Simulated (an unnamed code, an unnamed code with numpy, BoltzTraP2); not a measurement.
# LaSb (invented, started as zincblende): deformation potentials from strained cells, part 2 of 2

Aim: how do the band edges of LaSb (invented, started as zincblende) move and split under small strains? The cell was relaxed beforehand at this level; its volume lies 26.2 % under that of the starting entry.

unnamed code; DFT PBE, scalar-relativistic, plane waves, PAW.

So far. Step 6 (Strained cell: along z, +0.5 %): At this level the gap is 1.33 eV on the k-mesh of the self-consistent run, which can miss the band edges. Step 7 (Strained cell: along z, -0.5 %): The run ends at a pressure of 0.16 GPa.

## (8) Strained cell: shear along [111], +0.5 %

A shear along [111] gives the trigonal potential and C44. The ions follow it, since the sublattices can shift against each other.

The cell differs from the one that the last finished run ended in (a 5.136 → 5.175 Å, b 5.136 → 5.175 Å, c 5.149 → 5.175 Å, α 59.9 → 59.3°, β 59.9 → 59.3°, γ 60.2 → 59.3°).

Contents of input.yaml:

```yaml
crystal:
  lattice:
    - [0.0364113315, 3.6593388174, 3.6593388174]
    - [3.6593388174, 0.0364113315, 3.6593388174]
    - [3.6593388174, 3.6593388174, 0.0364113315]
  atoms:
    - { symbol: La, position: [0.0, 0.0, 0.0] }
    - { symbol: Sb, position: [0.75, 0.75, 0.75] }
kpoints:
  mp_grid: { grid: [6, 6, 6] }
hamiltonian:
  xc: pbe
scf:
  occupations: { method: gaussian, width: 0.01 }
  n_extra_bands: 6
output:
  forces: true
  stress: true
  eigenvalues: true
  eigenstates:
    kpoints:
      - [-0.25, 0.5, 0.25]
      - [0.5, -0.25, 0.25]
      - [-0.25, 0.25, 0.5]
      - [-0.132956432, -0.468644044, 0.335687612]
      - [-0.468644044, -0.132956432, 0.335687612]
      - [-0.132956432, 0.335687612, -0.468644044]
      - [-0.468644044, 0.335687612, -0.132956432]
      - [0.335687612, -0.132956432, -0.468644044]
      - [0.335687612, -0.468644044, -0.132956432]
      - [0.0, 0.408287109, 0.408287109]
      - [0.408287109, 0.0, 0.408287109]
      - [0.408287109, 0.408287109, 0.0]
      - [-0.25, 0.5, 0.25]
      - [0.5, -0.25, 0.25]
      - [-0.25, 0.25, 0.5]
  write_potential: true
  volumetric_format: npy
relax:
  adjacent_minimum: "off"
  f_tol: 0.002
  max_steps: 30
```

On the command line:

```bash
$ dft run input.yaml --threads 2 --pin off --max-ram 5120MiB --backend cpu --events-out ev --progress --plain --runs-dir out
```

Numbers of over 12 decimals in the logs are rounded to 6 here.

Output:

```text
[...]
k-point 31: bands = [... 9 lower, -1.9680, 4.1582, 4.8142, 4.8142, 7.3499, 7.4143, 7.4354, 7.4354, ... 2 higher]
--- Relaxed structure (4 steps of the walk, 4 accepted, 0 SCFs on fresh bases) ---
  F+E_penalty+E_count = -12736.05149327 eV   max|allowed force component| = 1.612e-4 eV/Å
  atoms:
    - { symbol: La, position: [-0.00111642, -0.00111642, -0.00111642] }
    - { symbol: Sb, position: [0.751116, 0.751116, 0.751116] }
[key lines of the parts left out:]
SCF converged after 2 iterations
Free energy (F): -12736.051493 eV
Fermi energy:    6.056138 eV
P = ⅓ Tr σ = -0.0060 GPa (-0.060 kbar)
```

Run time: 12 s. Hardware: 2 threads of Arm Neoverse V2, shared host; peak memory 0.37 GiB.

From the run's Fermi level; bands 1 to 13 are filled. Levels at the listed points:

| k1 | k2 | k3 | band 11 (eV) | band 12 (eV) | band 13 (eV) | band 14 (eV) | band 15 (eV) | band 16 (eV) |
| --- | --- | --- | --- | --- | --- | --- | --- | --- |
| -0.25 | 0.5 | 0.25 | -1.664 | -1.604 | -0.6624 | 0.651 | 1.362 | 1.393 |
| 0.5 | -0.25 | 0.25 | -1.664 | -1.604 | -0.6624 | 0.651 | 1.362 | 1.393 |
| -0.25 | 0.25 | 0.5 | -1.664 | -1.604 | -0.6624 | 0.651 | 1.362 | 1.393 |
| -0.133 | -0.4686 | 0.3357 | -2.006 | -1.193 | -0.6881 | 0.6711 | 1.362 | 1.394 |
| -0.4686 | -0.133 | 0.3357 | -2.006 | -1.193 | -0.6881 | 0.6711 | 1.362 | 1.394 |
| -0.133 | 0.3357 | -0.4686 | -2.006 | -1.193 | -0.6881 | 0.6711 | 1.362 | 1.394 |
| -0.4686 | 0.3357 | -0.133 | -2.006 | -1.193 | -0.6881 | 0.6711 | 1.362 | 1.394 |
| 0.3357 | -0.133 | -0.4686 | -2.006 | -1.193 | -0.6881 | 0.6711 | 1.362 | 1.394 |
| 0.3357 | -0.4686 | -0.133 | -2.006 | -1.193 | -0.6881 | 0.6711 | 1.362 | 1.394 |
| 0 | 0.4083 | 0.4083 | -2.313 | -0.8043 | -0.7751 | 0.699 | 1.375 | 1.409 |
| 0.4083 | 0 | 0.4083 | -2.313 | -0.8043 | -0.7751 | 0.699 | 1.375 | 1.409 |
| 0.4083 | 0.4083 | 0 | -2.313 | -0.8043 | -0.7751 | 0.699 | 1.375 | 1.409 |
| -0.25 | 0.5 | 0.25 | -1.664 | -1.604 | -0.6624 | 0.651 | 1.362 | 1.393 |
| 0.5 | -0.25 | 0.25 | -1.664 | -1.604 | -0.6624 | 0.651 | 1.362 | 1.393 |
| -0.25 | 0.25 | 0.5 | -1.664 | -1.604 | -0.6624 | 0.651 | 1.362 | 1.393 |

The relaxation ends 0.8 meV an atom lower, with a largest force component of 1.6e-4 eV/Å.

## (9) Strained cell: shear along [111], -0.5 %

The same strain reversed: the difference of the two runs gives the linear term.

The cell differs from the one that the last finished run ended in (a 5.175 → 5.124 Å, b 5.175 → 5.124 Å, c 5.175 → 5.124 Å, α 59.3 → 60.7°, β 59.3 → 60.7°, γ 59.3 → 60.7°).

input.yaml: that of step 8 with these lines changed.

```diff
@@ -2,5 +2,5 @@
   lattice:
-    - [0.0364113315, 3.6593388174, 3.6593388174]
-    - [3.6593388174, 0.0364113315, 3.6593388174]
-    - [3.6593388174, 3.6593388174, 0.0364113315]
+    - [-0.0364113315, 3.6229274859, 3.6229274859]
+    - [3.6229274859, -0.0364113315, 3.6229274859]
+    - [3.6229274859, 3.6229274859, -0.0364113315]
   atoms:
```

Output:

```text
[...]
Crystal: 2 atoms, lattice volume = 96.540 Å³
Basis set: ecut = 420 eV, 1891 PW (Γ), exchange–correlation on 72×72×72 points (8 copies of the dense FFT grid, shifted against one another)
Bands: 19, of which v1, the nominal top of the filled ones, is band 13 counted from 1 (12 counted from 0)
Symmetry: 6 space group operations
[...]
k-point 31: bands = [... 9 lower, -1.9740, 4.2302, 4.7598, 4.7598, 7.3643, 7.4241, 7.4299, 7.4299, ... 2 higher]
--- Relaxed structure (4 steps of the walk, 4 accepted, 0 SCFs on fresh bases) ---
  F+E_penalty+E_count = -12736.05153180 eV   max|allowed force component| = 5.640e-4 eV/Å
  atoms:
    - { symbol: La, position: [0.00117733, 0.00117733, 0.00117733] }
    - { symbol: Sb, position: [0.748823, 0.748823, 0.748823] }
[key lines of the parts left out:]
SCF converged after 2 iterations
Free energy (F): -12736.051532 eV
Fermi energy:    6.056150 eV
P = ⅓ Tr σ = -0.0063 GPa (-0.063 kbar)
```

Wall time 12 s (2 threads); peak memory 0.37 GiB; 24 s of CPU time.

From the run's Fermi level; bands 1 to 13 are filled. Levels at the listed points:

| k1 | k2 | k3 | band 11 (eV) | band 12 (eV) | band 13 (eV) | band 14 (eV) | band 15 (eV) | band 16 (eV) |
| --- | --- | --- | --- | --- | --- | --- | --- | --- |
| -0.25 | 0.5 | 0.25 | -1.664 | -1.604 | -0.6624 | 0.651 | 1.362 | 1.393 |
| 0.5 | -0.25 | 0.25 | -1.664 | -1.604 | -0.6624 | 0.651 | 1.362 | 1.393 |
| -0.25 | 0.25 | 0.5 | -1.664 | -1.604 | -0.6624 | 0.651 | 1.362 | 1.393 |
| -0.133 | -0.4686 | 0.3357 | -2.007 | -1.194 | -0.6835 | 0.6697 | 1.361 | 1.394 |
| -0.4686 | -0.133 | 0.3357 | -2.007 | -1.194 | -0.6835 | 0.6697 | 1.361 | 1.394 |
| -0.133 | 0.3357 | -0.4686 | -2.007 | -1.194 | -0.6835 | 0.6697 | 1.361 | 1.394 |
| -0.4686 | 0.3357 | -0.133 | -2.007 | -1.194 | -0.6835 | 0.6697 | 1.361 | 1.394 |
| 0.3357 | -0.133 | -0.4686 | -2.007 | -1.194 | -0.6835 | 0.6697 | 1.361 | 1.394 |
| 0.3357 | -0.4686 | -0.133 | -2.007 | -1.194 | -0.6835 | 0.6697 | 1.361 | 1.394 |
| 0 | 0.4083 | 0.4083 | -2.313 | -0.8033 | -0.7761 | 0.699 | 1.375 | 1.409 |
| 0.4083 | 0 | 0.4083 | -2.313 | -0.8033 | -0.7761 | 0.699 | 1.375 | 1.409 |
| 0.4083 | 0.4083 | 0 | -2.313 | -0.8033 | -0.7761 | 0.699 | 1.375 | 1.409 |
| -0.25 | 0.5 | 0.25 | -1.664 | -1.604 | -0.6624 | 0.651 | 1.362 | 1.393 |
| 0.5 | -0.25 | 0.25 | -1.664 | -1.604 | -0.6624 | 0.651 | 1.362 | 1.393 |
| -0.25 | 0.25 | 0.5 | -1.664 | -1.604 | -0.6624 | 0.651 | 1.362 | 1.393 |

The relaxation ends 0.9 meV an atom lower, with a largest force component of 5.6e-4 eV/Å.

## (10) Deformation potentials

Levels of different cells share no zero. Differences between bands need none; single edges are taken against the potential at the nuclei and a deep semicore band.

This step: DFT PBE, scalar-relativistic, plane waves, PAW (unnamed code with numpy post-processing).

This step gave:

| Property | Result |
| --- | --- |
| bulk modulus | 32.4 GPa |
| conduction volume potential | 3.407 eV, from the deepest semicore band |
| valence volume potential | 2.39 eV, from the deepest semicore band |
| C11 | 33.2 GPa |
| C12 | 32 GPa |
| C44 | 3.4 GPa |
| Ξu of the Δ valleys | -2.278 eV, Herring-Vogt Xi_u of that conduction valley |
| volume deformation potential of the gap | 1.018 eV, dE_gap/dlnV |
| pressure coefficient of the gap | -31.4 meV/GPa |

Central differences at +-0.005; hydro per unit volume strain; trig: xy = yz = xz; mean over a degenerate set; potential at the nuclei: smooth potential under a Gaussian of 0.2 Å, mean over atoms; neither reference gives absolute potentials. Deformation, by row:

| strain | band | point | kx (Å⁻¹) | ky (Å⁻¹) | kz (Å⁻¹) | dE/d(strain), from the electrostatic potential at the nuclei (eV) | the same from the deepest semicore band (eV) | lowest branch less the mean (eV) | highest branch less the mean (eV) |
| --- | --- | --- | --- | --- | --- | --- | --- | --- | --- |
| hydro | conduction | W | 0 | 0.431 | -0.863 | 2.003 | 3.407 | - | - |
| hydro | conduction | (0.13,0.47,0.66) | 0.863 | -0.284 | 0.054 | 1.954 | 3.359 | - | - |
| hydro | conduction | Γ-X 0.82 | 0.705 | 0 | 0 | 1.889 | 3.294 | - | - |
| hydro | valence | W | 0 | 0.431 | -0.863 | 0.985 | 2.39 | - | - |
| zz | conduction | W | 0 | 0.431 | -0.863 | 1.602 | 3.03 | - | - |
| zz | conduction | W | -0.863 | 0 | -0.431 | 2.717 | 4.145 | - | - |
| zz | conduction | (0.13,0.47,0.66) | 0.863 | -0.284 | 0.054 | 2.162 | 3.589 | - | - |
| zz | conduction | (0.13,0.47,0.66) | 0.863 | 0.054 | -0.284 | 2.626 | 4.053 | - | - |
| zz | conduction | (0.13,0.47,0.66) | -0.284 | 0.054 | 0.863 | 0.988 | 2.416 | - | - |
| zz | conduction | Γ-X 0.82 | 0.705 | 0 | 0 | 2.62 | 4.047 | - | - |
| zz | conduction | Γ-X 0.82 | 0 | 0 | 0.705 | 0.342 | 1.77 | - | - |
| zz | valence | W | 0 | 0.431 | -0.863 | 1.666 | 3.094 | - | - |
| zz | valence | W | -0.863 | 0 | -0.431 | -0.454 | 0.973 | - | - |
| trig | conduction | W | 0 | 0.431 | -0.863 | -0.001 | -0.003 | - | - |
| trig | conduction | (0.13,0.47,0.66) | 0.863 | -0.284 | 0.054 | 0.138 | 0.136 | - | - |
| trig | conduction | Γ-X 0.82 | 0.705 | 0 | 0 | -0.008 | -0.01 | - | - |
| trig | valence | W | 0 | 0.431 | -0.863 | -0.002 | -0.004 | - | - |

One per cent more volume, by uniform scaling, moves the gap of 1.31 eV by +10 meV.

## (11) Outcome

* bulk modulus: 32.4 GPa
* conduction volume potential: 3.407 eV, from the deepest semicore band
* valence volume potential: 2.39 eV, from the deepest semicore band
* C11: 33.2 GPa
* C12: 32 GPa
* C44: 3.4 GPa
* Ξu of the Δ valleys: -2.278 eV, Herring-Vogt Xi_u of that conduction valley
* volume deformation potential of the gap: 1.018 eV, dE_gap/dlnV
* pressure coefficient of the gap: -31.4 meV/GPa

The gap changes by 1.02 eV per unit of uniform volume strain, and by -31 meV per GPa of hydrostatic pressure. Uniform shrinking of the cell narrows the gap. Strain of the matching symmetry splits the higher Γ–X valleys, which are nearly empty at low doping. Differences between bands need no reference. Shifts of a single edge depend on the reference, and neither one used here is absolute. Spin–orbit coupling is left out, which can shift and split bands of the heavier elements. The structure was built on a prototype and is not known to exist; its stability against other structures was not tested.

[Launcher and loader lines and one remark on files are left out of these logs.]

[Logs are printed without paths, hosts, clocks, repeated set-up lines and the standing remarks that a program may print on its own settings, such as how far it seeks lower states.]

[Hosts, paths, dates, database ids (printed as entryN), source tags and the programs' standing remarks are cut or masked in the printed files.]
